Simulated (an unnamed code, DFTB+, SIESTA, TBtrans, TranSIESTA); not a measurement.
# 1,5-pentanediamine between two Li chains (relaxed at zero bias, lead layers held): electron transport, part 3 of 4

Which level of theory is enough for the transmission of 1,5-pentanediamine between two Li chains (relaxed at zero bias, lead layers held)? The current runs along the third cell vector; the first and last atoms are layers of the leads.

SIESTA 5.4.2, the unnamed code, TranSIESTA 5.4.2, TBtrans 5.4.2 and DFTB+ 25.1; PBE, numerical atomic orbitals (DZP), PseudoDojo norm-conserving files converted to PSML; other levels are named step by step (the session's first sound run).

So far. Step 4 (The electrode): SIESTA lists orbital radii in bohr. The longest on the lead's atoms, 8.99 bohr, is 4.76 Å, so two such orbitals overlap up to 9.51 Å; the nearest atoms of layers two apart are 11.80 Å apart. The projectors of the pseudopotentials let the Hamiltonian reach a little farther than the overlap. Step 5 (The junction at zero bias, case PBE, DZP): The open region is not held to a fixed charge; it ends 0.18 electron under neutrality, which is much: levels can be shifted.

## Step 6: Transmission at zero bias, case PBE, DZP

This step: PBE, numerical atomic orbitals (DZP), PseudoDojo norm-conserving files converted to PSML; open system by non-equilibrium Green functions (TBtrans 5.4.2).

With the Hamiltonian fixed, the transmission follows on an energy grid along the real axis; no further self-consistency is needed.

File TBT.fdf:

```
TS.Voltage 0 eV
%block TBT.k
  1 0 0 0.0
  0 1 0 0.0
  0 0 1 0.0
%endblock TBT.k
%block TBT.Contour.line
  from -2.0125 eV to 2.0125 eV
  delta 0.025 eV
  method mid-rule
%endblock TBT.Contour.line
TBT.T.Bulk true
TBT.DOS.Gf true
TBT.T.Eig 3
TBT.Elecs.Eta 0.0001 eV
TBT.DOS.A true
TBT.Current.Orb true
%include DEV.fdf
```

On the command line:

```sh
$ OMP_NUM_THREADS=1 mpirun -n 2 tbtrans TBT.fdf > dzp.tbt0.out
```

Output:

```text
[set-up: chosen lines alone; mixer, timer, moment and ruler lines and repeats of a warning are left out throughout]
                           *  WELCOME TO TBtrans  *
reinit: Reading from file TBT.fdf
reinit: System Label: DEV
tbt: Number of transport k-points = 1
tbt: Electronic temperature (reference)             =  300.0000 K
tbt: No applied bias
tbt:           >> Electrodes <<
tbt: >> Left
tbt:   Chemical shift                               =    0.000000 eV
tbt:   Electronic temperature                       =  300.000000 K
tbt:   Electrode self-energy imaginary Eta          =  0.1000E-03 eV
tbt: >> Right
tbt:   Chemical shift                               =    0.000000 eV
tbt:   Electronic temperature                       =  300.000000 K
tbt:   Electrode self-energy imaginary Eta          =  0.1000E-03 eV
ts:              >> TBtrans contour <<
 Left principal cell is perfect!
 Right principal cell is perfect!
Region (25): [A]-device
  [ 4 -- 28 ]
  [ 1 -- 3 ]
  [ 4 -- 5 ]
  [ 29 -- 31 ]
  [ 25 -- 28 ]
Region (3): [TRI] device region
tbt: Estimated file size of DEV.TBT.nc: 16.206 MB
[...]
Currents (ensure entire Fermi function window):
Left -> Right, V [V] / I [A]:  0.00000     V /  0.00000     A
Left -> Right, V [V] / P [W]:  0.00000     V /  0.00000     W
```

Numbers from this step:

```yaml
transmission_at_the_fermi_level: 2.28e-4
open_channels_of_the_lead: 0.9995
conductance: 2.27e-4 G₀
thermopower: 0.8525 μV/K
```

One spin; set to 0 where a lead has no channel. The transmission by energy, zero at the Fermi level:

| energy (eV) | transmission |
| --- | --- |
| -2.000 | 0 |
| -1.900 | 0 |
| -1.800 | 0 |
| -1.700 | 0 |
| -1.600 | 0 |
| -1.500 | 0 |
| -1.400 | 0 |
| -1.300 | 0 |
| -1.200 | 0 |
| -1.100 | 0 |
| -1.000 | 0 |
| -0.900 | 0 |
| -0.800 | 0 |
| -0.700 | 3.2e-4 |
| -0.600 | 1.8e-4 |
| -0.500 | 1.7e-4 |
| -0.400 | 1.9e-4 |
| -0.300 | 2.0e-4 |
| -0.200 | 2.2e-4 |
| -0.100 | 2.3e-4 |
| 0.000 | 2.3e-4 |
| 0.100 | 2.2e-4 |
| 0.200 | 2.1e-4 |
| 0.300 | 2.0e-4 |
| 0.400 | 1.8e-4 |
| 0.500 | 1.7e-4 |
| 0.600 | 1.5e-4 |
| 0.700 | 1.3e-4 |
| 0.800 | 1.2e-4 |
| 0.900 | 9.4e-5 |
| 1.000 | 6.6e-5 |
| 1.100 | 2.7e-5 |
| 1.200 | 4.3e-6 |
| 1.300 | 0.00191 |
| 1.325 | 0.0104 |
| 1.400 | 0.0126 |
| 1.500 | 9.8e-4 |
| 1.600 | 2.1e-4 |
| 1.700 | 0.00153 |
| 1.750 | 0.0246 |
| 1.800 | 0.00227 |
| 1.900 | 0.0167 |
| 2.000 | 0.0114 |

Mulliken DOS an atom, one spin over height of the atomic layer and energy from the Fermi level.

log10 of the mean of each cell in states/eV; the least values stand at a floor. Values, 12 rows by 12 columns:
```
-0.9 -0.1 -1.2 -1.5 -1.7 -1.7 -1.2 -1.3 -0.9 -1.0  0.2 -0.2
-0.4 -0.2 -1.8 -2.0 -2.4 -2.4 -1.9 -1.7 -1.5 -1.4  0.1  0.0
-1.1 -1.0 -2.0 -2.4 -2.5 -2.4 -1.7 -1.8 -1.6 -1.7  0.1 -0.1
-0.9 -0.9 -2.2 -2.6 -2.9 -3.2 -2.8 -2.8 -2.4 -2.4 -0.8 -1.0
-0.7 -0.7 -2.3 -2.7 -3.1 -3.4 -3.1 -2.8 -2.3 -2.3 -0.7 -0.8
-0.6 -0.6 -2.3 -2.7 -3.2 -3.4 -3.2 -2.7 -2.2 -2.2 -0.6 -0.6
-0.6 -0.4 -2.3 -2.7 -3.3 -3.5 -3.3 -2.7 -2.2 -2.3 -0.4 -0.6
-0.4 -0.3 -2.3 -2.7 -3.4 -3.6 -3.4 -2.7 -2.2 -2.5 -0.3 -0.4
-0.8 -0.8 -3.0 -3.4 -4.2 -4.2 -3.9 -3.3 -2.8 -3.3 -0.8 -0.7
-4.9 -5.1 -5.1 -5.1 -5.1 -5.1 -5.1 -5.1 -5.1 -5.1 -5.0 -4.8
-5.0 -5.1 -5.1 -5.1 -5.1 -5.1 -5.1 -5.1 -5.1 -5.1 -5.1 -5.0
-5.0 -5.1 -5.1 -5.1 -5.1 -5.1 -5.1 -5.1 -5.1 -5.1 -5.1 -5.0
```
Columns: height of the atomic layer (Å) from 10.4 to 26.6 (not evenly spaced); rows upwards: energy from the Fermi level (eV) from -2 to 2.

One spin. The open channels of the lead by energy, zero at the Fermi level:

| energy (eV) | open channels of the lead |
| --- | --- |
| -0.800 | 9.3e-8 |
| -0.700 | 0.998 |
| -0.600 | 0.999 |
| -0.500 | 0.999 |
| -0.400 | 0.999 |
| -0.300 | 0.999 |
| -0.200 | 0.999 |
| -0.100 | 0.999 |
| 0.000 | 0.999 |
| 0.100 | 1.000 |
| 0.200 | 1.000 |
| 0.300 | 1.000 |
| 0.400 | 1.000 |
| 0.500 | 1.000 |
| 0.600 | 1.000 |
| 0.700 | 1.000 |
| 0.800 | 1.000 |
| 0.900 | 1.000 |
| 1.000 | 1.000 |
| 1.100 | 1.000 |
| 1.200 | 1.000 |
| 1.300 | 0.999 |
| 1.400 | 0.999 |
| 1.500 | 2.99 |
| 1.600 | 2.00 |
| 1.700 | 2.00 |
| 1.800 | 2.00 |
| 1.900 | 2.00 |
| 2.000 | 2.00 |

The density of states, device has structure finer than the step of the table below, so its rows give means over 0.1 eV, whole bins alone (the curve runs from -2 to 2 eV). Peaks (eV: height): -0.72: 5.44, 1.32: 12.7, 1.40: 10.9, 1.75: 6.49.

One spin; device region. The density of states, device by energy, zero at the Fermi level; means over each step:

| energy (eV) | density of states, device (states/eV) |
| --- | --- |
| -0.9 | 2.8e-4 |
| -0.8 | 0.0927 |
| -0.7 | 3.51 |
| -0.6 | 2.22 |
| -0.5 | 1.74 |
| -0.4 | 1.53 |
| -0.3 | 1.41 |
| -0.2 | 1.33 |
| -0.1 | 1.26 |
| 0.0 | 1.19 |
| 0.1 | 1.11 |
| 0.2 | 1.03 |
| 0.3 | 0.944 |
| 0.4 | 0.861 |
| 0.5 | 0.783 |
| 0.6 | 0.712 |
| 0.7 | 0.649 |
| 0.8 | 0.595 |
| 0.9 | 0.554 |
| 1.0 | 0.532 |
| 1.1 | 0.555 |
| 1.2 | 0.776 |
| 1.3 | 5.79 |
| 1.4 | 5.30 |
| 1.5 | 1.36 |
| 1.6 | 2.23 |
| 1.7 | 3.01 |
| 1.8 | 4.91 |
| 1.9 | 4.87 |

Table of eigenchannel transmission by energy, zero at the Fermi level:

| energy (eV) | channel 1 | channel 2 | channel 3 |
| --- | --- | --- | --- |
| -2.000 | 3.5e-18 | 8.7e-19 | 6.5e-19 |
| -1.900 | 3.5e-18 | 1.3e-18 | 8.7e-19 |
| -1.800 | 7.8e-18 | 1.1e-18 | 6.5e-19 |
| -1.700 | 1.3e-17 | 1.3e-18 | 8.7e-19 |
| -1.600 | 2.7e-17 | 1.3e-18 | 8.7e-19 |
| -1.500 | 5.3e-17 | 8.7e-19 | 6.5e-19 |
| -1.400 | 1.2e-16 | 1.1e-18 | 4.3e-19 |
| -1.300 | 3.3e-16 | 8.7e-19 | 8.7e-19 |
| -1.200 | 1.1e-15 | 1.3e-18 | 1.3e-18 |
| -1.100 | 4.4e-15 | 6.5e-19 | 4.3e-19 |
| -1.000 | 2.7e-14 | 8.7e-19 | 6.5e-19 |
| -0.900 | 3.6e-13 | 1.1e-18 | 6.5e-19 |
| -0.800 | 5.0e-11 | 1.3e-18 | 1.1e-18 |
| -0.700 | 3.2e-4 | 4.8e-18 | 2.4e-18 |
| -0.600 | 1.8e-4 | 1.7e-18 | 1.1e-18 |
| -0.500 | 1.7e-4 | 2.0e-18 | 8.7e-19 |
| -0.400 | 1.9e-4 | 2.6e-18 | 8.7e-19 |
| -0.300 | 2.0e-4 | 1.1e-18 | 8.7e-19 |
| -0.200 | 2.2e-4 | 2.6e-18 | 4.3e-19 |
| -0.100 | 2.3e-4 | 2.0e-18 | 8.7e-19 |
| 0.000 | 2.3e-4 | 1.5e-18 | 1.1e-18 |
| 0.100 | 2.2e-4 | 1.5e-18 | 8.7e-19 |
| 0.200 | 2.1e-4 | 3.3e-18 | 1.3e-18 |
| 0.300 | 2.0e-4 | 1.7e-18 | 8.7e-19 |
| 0.400 | 1.8e-4 | 1.3e-18 | 4.3e-19 |
| 0.500 | 1.7e-4 | 3.3e-18 | 1.1e-18 |
| 0.600 | 1.5e-4 | 9.5e-18 | 2.6e-18 |
| 0.700 | 1.3e-4 | 4.0e-17 | 1.5e-18 |
| 0.800 | 1.2e-4 | 2.1e-16 | 1.3e-18 |
| 0.900 | 9.4e-5 | 1.5e-15 | 2.2e-18 |
| 1.000 | 6.6e-5 | 1.7e-14 | 9.5e-18 |
| 1.100 | 2.7e-5 | 5.2e-13 | 1.0e-16 |
| 1.200 | 4.3e-6 | 8.6e-11 | 2.5e-15 |
| 1.300 | 0.00191 | 4.4e-11 | 2.3e-13 |
| 1.400 | 0.0126 | 1.6e-8 | 3.6e-9 |
| 1.500 | 9.4e-4 | 3.9e-5 | 2.0e-6 |
| 1.600 | 2.0e-4 | 1.4e-5 | 2.1e-9 |
| 1.700 | 0.00153 | 2.5e-7 | 1.3e-7 |
| 1.800 | 0.00224 | 3.1e-5 | 4.9e-9 |
| 1.900 | 0.0167 | 7.3e-6 | 3.9e-10 |
| 2.000 | 0.0114 | 1.4e-6 | 5.1e-10 |

The conductance is 2.3e-4 G0. At the Fermi level one eigenchannel carries it, with T = 2.3e-4. By hand: With G0 = 2e²/h = 77.48 µS, G = 2.3e-4 × 77.48 µS = 0.0176 µS, a resistance of 56.8 MΩ. Mott's formula S = −(π²k²T/3e) d ln T/dE has the factor 7.33 µV/K × eV at 300 K; T(−0.05 eV) = 2.28e-4 and T(+0.05 eV) = 2.26e-4 give a slope of -0.123 per eV and S ≈ 0.903 µV/K, against 0.853 from the full integral.

## Step 7: Self-consistent junction, 0 V, case basis SZP

This step: PBE, numerical atomic orbitals (SZP), PseudoDojo norm-conserving files converted to PSML; open system by non-equilibrium Green functions (TranSIESTA 5.4.2).

Changed here: basis SZP. A smaller basis is cheaper as a rule and a larger one more complete; the conductance shows what that is worth. The electrode was run again at this level first.

File DEV.fdf:

```
SystemLabel DEV
NumberOfAtoms 31
NumberOfSpecies 4
%block ChemicalSpeciesLabel
  1 3 Li
  2 7 N
  3 1 H
  4 6 C
%endblock ChemicalSpeciesLabel
LatticeConstant 1.0 Ang
%block LatticeVectors
  11.479104 0.000000 0.000000
  0.000000 10.252609 0.000000
  0.000000 0.000000 37.045518
%endblock LatticeVectors
AtomicCoordinatesFormat Ang
%block AtomicCoordinatesAndAtomicSpecies
  5.739552 5.126305 1.475000 1
  5.739552 5.126305 4.425000 1
  5.739552 5.126305 7.375000 1
  5.745330 5.138734 10.369398 1
  5.783559 5.125632 13.149318 1
  5.344868 4.771580 15.075140 2
  5.013825 3.784011 15.055859 3
  4.506181 5.351710 15.286677 3
  7.247810 4.310027 15.890034 3
  6.711381 6.005291 16.129800 3
  6.366486 4.943435 16.154227 4
  5.476811 3.516301 17.538914 3
  5.832352 4.578585 17.550852 4
  4.931902 5.207258 17.772410 3
  7.772957 4.132443 18.448440 3
  6.873082 4.760755 18.670260 4
  7.231466 5.821499 18.677751 3
  5.963719 3.331113 20.048968 3
  6.317371 4.394184 20.061902 4
  5.419570 5.021174 20.291172 3
  8.279635 3.969391 20.894699 3
  7.374450 4.575093 21.160479 4
  7.698029 5.642957 21.204097 3
  6.847967 4.207319 22.511126 2
  6.489333 3.228880 22.513973 3
  7.613350 4.224032 23.223062 3
  5.632193 5.168941 23.815968 1
  5.719265 5.153603 26.647628 1
  5.739552 5.126305 29.670518 1
  5.739552 5.126305 32.620518 1
  5.739552 5.126305 35.570518 1
%endblock AtomicCoordinatesAndAtomicSpecies
XC.Functional GGA
XC.Authors PBE
PAO.BasisSize SZP
PAO.EnergyShift 0.01 Ry
PAO.SplitNorm 0.15
Mesh.Cutoff 300 Ry
ElectronicTemperature 300 K
Spin non-polarized
MaxSCFIterations 200
SCF.MustConverge true
SCF.DM.Tolerance 0.002
SCF.H.Tolerance 0.03 eV
TS.SCF.DM.Tolerance 0.0001
TS.SCF.H.Tolerance 2.205e-04 Ry
SCF.Mixer.Method Pulay
SCF.Mixer.Weight 0.1
SCF.Mixer.History 10
WriteMullikenPop 1
PAO.Polarization.NonPerturbative true
%block kgrid.MonkhorstPack
  1 0 0 0.0
  0 1 0 0.0
  0 0 5 0.0
%endblock kgrid.MonkhorstPack
%block TS.Elecs
  Left
  Right
%endblock TS.Elecs
%block TS.Elec.Left
  HS ELEC.TSHS
  DM-init bulk
  chemical-potential Left
  semi-inf-direction -A3
  electrode-position 1
  bulk true
  Eta 0.0001 eV
  Out-of-core true
  tbt.Out-of-core false
%endblock TS.Elec.Left
%block TS.Elec.Right
  HS ELEC.TSHS
  DM-init bulk
  chemical-potential Right
  semi-inf-direction +A3
  electrode-position end -1
  bulk true
  Eta 0.0001 eV
  Out-of-core true
  tbt.Out-of-core false
%endblock TS.Elec.Right
%block TS.ChemPots
  Left
  Right
%endblock TS.ChemPots
%block TS.ChemPot.Left
  mu V/2
  contour.eq
    begin
      C-Left
      T-Left
    end
%endblock TS.ChemPot.Left
%block TS.Contour.C-Left
  part circle
  from -70.0 eV + V/2 to -10 kT + V/2
  points 40
  method g-legendre
%endblock TS.Contour.C-Left
%block TS.Contour.T-Left
  part tail
  from prev to inf
  points 10
  method g-fermi
%endblock TS.Contour.T-Left
%block TS.ChemPot.Right
  mu -V/2
  contour.eq
    begin
      C-Right
      T-Right
    end
%endblock TS.ChemPot.Right
%block TS.Contour.C-Right
  part circle
  from -70.0 eV - V/2 to -10 kT - V/2
  points 40
  method g-legendre
%endblock TS.Contour.C-Right
%block TS.Contour.T-Right
  part tail
  from prev to inf
  points 10
  method g-fermi
%endblock TS.Contour.T-Right
TS.Elecs.Neglect.Principal true
TS.Contours.Eq.Pole 2.5 eV
%block TS.Contours.nEq
  neq
%endblock TS.Contours.nEq
%block TS.Contour.nEq.neq
  part line
  from -|V|/2 - 5 kT to |V|/2 + 5 kT
  delta 0.02 eV
  method mid-rule
%endblock TS.Contour.nEq.neq
SaveElectrostaticPotential true
DM.UseSaveDM true
SolutionMethod transiesta
TS.Voltage 0 eV
TS.SCF.dQ.Converge false
TS.Contours.nEq.Eta 0.005 eV
```

On the command line:

```sh
$ OMP_NUM_THREADS=1 mpirun -n 2 siesta DEV.fdf > szp.scf0.out
```

Output:

```text
[...]
initatomlists: Number of atoms, orbitals, and projectors:     31   169   206
siesta: k-grid: Number of k-points = 3
ts: Voltage                                         =    0.0000 Volts
Attempting to read DM, EDM from TSDE file... Failed...
Attempting to read DM from file... Failed...
InitMesh: MESH = 120 x 108 x 400 = 5184000
[...]
iscf     Eharris(eV)        E_KS(eV)     FreeEng(eV)     dDmax    Ef(eV) dHmax(eV)
[...]
ts-scf:    7    -3630.043880    -3630.021519    -3630.021519  0.001146 -3.397121  0.015169
[...]
ts-q:    55.351     8.484     0.482     8.484     0.480 -0.203E+00
ts-scf:   10    -3630.016534    -3630.018299    -3630.018299  0.000089 -3.397121  0.001845
[...]
SCF Convergence by DM+H criterion
max |DM_out - DM_in|         :     0.0000890375
max |H_out - H_in|      (eV) :     0.0018450228
     Q(TS) - Q(dev)          :    -0.2027992555
SCF cycle converged after 10 iterations
Total charge                  [Q]  :     73.79720
Excess charge                [dQ]  : -2.02799E-01
siesta:         Total =   -3544.858913
siesta:         Fermi =      -3.397121
dhscf: Vacuum level (max, mean) =   -0.048076   -0.796148 eV
Job completed
```

This step gave:

```
orbitals                         : 169
excess charge of the open region : -0.203 e
```

The open region is not held to a fixed charge; it ends 0.20 electron under neutrality, which is much: levels can be shifted. The largest force on an atom between the electrode layers and over 3 Å from them is 1.7 eV/Å.

## Step 8: T(E) at 0 V, case basis SZP

This step: PBE, numerical atomic orbitals (SZP), PseudoDojo norm-conserving files converted to PSML; open system by non-equilibrium Green functions (TBtrans 5.4.2).

TBT.fdf is that of step 6.

On the command line:

```sh
$ OMP_NUM_THREADS=1 mpirun -n 2 tbtrans TBT.fdf > szp.tbt0.out
```

Output:

```text
[set-up: chosen lines alone; mixer, timer, moment and ruler lines and repeats of a warning are left out throughout]
                           *  WELCOME TO TBtrans  *
reinit: Reading from file TBT.fdf
reinit: System Label: DEV
tbt: Number of transport k-points = 1
tbt: Electronic temperature (reference)             =  300.0000 K
tbt: No applied bias
tbt:           >> Electrodes <<
tbt: >> Left
tbt:   Chemical shift                               =    0.000000 eV
tbt:   Electronic temperature                       =  300.000000 K
[...]
tbt:   Electronic temperature                       =  300.000000 K
tbt:   Electrode self-energy imaginary Eta          =  0.1000E-03 eV
ts:              >> TBtrans contour <<
 Left principal cell is perfect!
 Right principal cell is perfect!
Region (25): [A]-device
  [ 4 -- 28 ]
  [ 1 -- 3 ]
  [ 4 -- 5 ]
  [ 29 -- 31 ]
  [ 25 -- 28 ]
Region (3): [TRI] device region
tbt: Estimated file size of DEV.TBT.nc: 9.558 MB
[...]
Currents (ensure entire Fermi function window):
Left -> Right, V [V] / I [A]:  0.00000     V /  0.00000     A
Left -> Right, V [V] / P [W]:  0.00000     V /  0.00000     W
```

One spin; set to 0 where a lead has no channel. Transmission against energy, zero at the Fermi level:

| energy (eV) | transmission |
| --- | --- |
| -2.000 | 0 |
| -1.800 | 0 |
| -1.600 | 0 |
| -1.400 | 0 |
| -1.200 | 0 |
| -1.000 | 0 |
| -0.800 | 0 |
| -0.600 | 1.7e-4 |
| -0.400 | 1.9e-4 |
| -0.200 | 2.5e-4 |
| 0.000 | 2.8e-4 |
| 0.200 | 2.7e-4 |
| 0.400 | 2.4e-4 |
| 0.600 | 2.0e-4 |
| 0.800 | 1.5e-4 |
| 1.000 | 7.9e-5 |
| 1.200 | 3.3e-5 |
| 1.350 | 0.0479 |
| 1.400 | 0.00243 |
| 1.600 | 0.00122 |
| 1.725 | 0.217 |
| 1.800 | 0.0114 |
| 1.900 | 0.0496 |
| 2.000 | 0.0167 |

The conductance is 2.8e-4 G0, 22 % over that of the case PBE, DZP. At the Fermi level one eigenchannel carries it, with T = 2.8e-4. The thermopower is negative, since T(E) rises through the Fermi level.

## Step 9: The junction as a periodic cell, case GFN1-xTB

This step: GFN1-xTB Hamiltonian of the periodic cell between leads' self-energies (DFTB+ 25.1).

Changed here: GFN1-xTB. A cheaper Hamiltonian on the same geometry shows what the approximation costs. The periodic cell gives self-consistent charges, from which the Hamiltonian is then written out; one principal layer of the lead was run in the same way.

File dftb_in.hsd:

```
Geometry = GenFormat {
  <<< "geo.gen"
}
Hamiltonian = xTB {
  Method = "GFN1-xTB"
  SccTolerance = 1e-06
  MaxSccIterations = 300
  Mixer = Broyden {
    MixingParameter = 0.1
  }
  Filling = Fermi {
    Temperature [K] = 300
  }
  KPointsAndWeights = SupercellFolding {
    1 0 0
    0 1 0
    0 0 2
    0.0 0.0 0.0
  }
}
Options {
  WriteChargesAsText = Yes
}
Analysis {
  MullikenAnalysis = Yes
  PrintForces = Yes
}
ParserOptions {
  ParserVersion = 14
}
```

File geo.gen:

```
31 S
  Li N H C
   1 1     5.739552     5.126305     1.475000
   2 1     5.739552     5.126305     4.425000
   3 1     5.739552     5.126305     7.375000
   4 1     5.745330     5.138734    10.369398
   5 1     5.783559     5.125632    13.149318
   6 2     5.344868     4.771580    15.075140
   7 3     5.013825     3.784011    15.055859
   8 3     4.506181     5.351710    15.286677
   9 3     7.247810     4.310027    15.890034
  10 3     6.711381     6.005291    16.129800
  11 4     6.366486     4.943435    16.154227
  12 3     5.476811     3.516301    17.538914
  13 4     5.832352     4.578585    17.550852
  14 3     4.931902     5.207258    17.772410
  15 3     7.772957     4.132443    18.448440
  16 4     6.873082     4.760755    18.670260
  17 3     7.231466     5.821499    18.677751
  18 3     5.963719     3.331113    20.048968
  19 4     6.317371     4.394184    20.061902
  20 3     5.419570     5.021174    20.291172
  21 3     8.279635     3.969391    20.894699
  22 4     7.374450     4.575093    21.160479
  23 3     7.698029     5.642957    21.204097
  24 2     6.847967     4.207319    22.511126
  25 3     6.489333     3.228880    22.513973
  26 3     7.613350     4.224032    23.223062
  27 1     5.632193     5.168941    23.815968
  28 1     5.719265     5.153603    26.647628
  29 1     5.739552     5.126305    29.670518
  30 1     5.739552     5.126305    32.620518
  31 1     5.739552     5.126305    35.570518
  0.0 0.0 0.0
  11.479104 0.000000 0.000000
  0.000000 10.252609 0.000000
  0.000000 0.000000 37.045518
```

On the command line:

```sh
$ OMP_NUM_THREADS=2 dftb+ > dftb.out
```

Output:

```text
|  DFTB+ development version (commit: a23bfb2)
[...]
WARNING!
-> Dipole printed for extended system : value printed is not well defined
[...]
Mode:                        Static calculation
Self consistent charges:     Yes
SCC-tolerance:                 0.100000E-05
Max. scc iterations:                    300
[...]
Electronic solver:           Relatively robust
Mixer:                       Broyden mixer
[...]
-> parametrization:          GFN1-xTB
-> repulsion:                Yes
-> dispersion:               Yes
-> halogen bonding:          Yes
-> electrostatics:           Yes
   -> isotropic:             Yes
   -> anisotropic:           No
   -> third-order:           Yes
[...]
Included shells:            Li:  s, p
                             N:  s, p
                             H:  s, s2
                             C:  s, p
[...]
***  Geometry step: 0
 iSCC Total electronic   Diff electronic      SCC error
    1   -0.28392058E+02    0.00000000E+00    0.12313229E+01
    2   -0.28462905E+02   -0.28392058E+02    0.10569342E+01
    3   -0.28324915E+02   -0.70847646E-01    0.42212385E+00
    4   -0.28494946E+02    0.13799056E+00    0.26148848E+00
    5   -0.28497620E+02   -0.17003125E+00    0.17948361E+00
    6   -0.28508543E+02   -0.26739349E-02    0.22327828E-01
    7   -0.28508598E+02   -0.10922684E-01    0.18686338E-01
    8   -0.28508678E+02   -0.55060907E-04    0.92748420E-02
    9   -0.28508682E+02   -0.80184894E-04    0.76409166E-02
   10   -0.28508687E+02   -0.42146604E-05    0.45616584E-02
   11   -0.28508688E+02   -0.47263464E-05    0.31831217E-02
   12   -0.28508689E+02   -0.15831368E-05    0.16633810E-02
   13   -0.28508689E+02   -0.73146780E-06    0.13042992E-02
   14   -0.28508689E+02   -0.90954387E-07    0.77070010E-03
   15   -0.28508689E+02   -0.22051662E-07    0.12618241E-03
   16   -0.28508689E+02    0.15601652E-06    0.73715577E-04
   17   -0.28508689E+02    0.30709653E-07    0.67569867E-04
   18   -0.28508689E+02    0.76618889E-08    0.37983740E-04
   19   -0.28508689E+02    0.13540355E-07    0.64402689E-05
[...]
20   -0.28508689E+02    0.14444133E-07    0.36467962E-05
   21   -0.28508689E+02    0.10312640E-08    0.26805117E-05
[...]
22   -0.28508689E+02    0.43803539E-09    0.86251295E-07
Total Energy:                      -28.2662322475 H         -769.1633 eV
Extrapolated to 0K:                -28.2662594357 H         -769.1641 eV
Total Mermin free energy:          -28.2662866240 H         -769.1648 eV
```

Numbers from this step:

```
Fermi energy : -9.172 eV
```

[end of part 3 of 4]

[Logs are printed without paths, hosts, clocks, repeated set-up lines and the standing remarks that a program may print on its own settings, such as how far it seeks lower states.]

[Hosts, paths, dates, database ids (printed as entryN), source tags and the programs' standing remarks are cut or masked in the printed files.]

[The hand estimate by Mott's formula is printed only where it lies within 25 % of the full integral.]
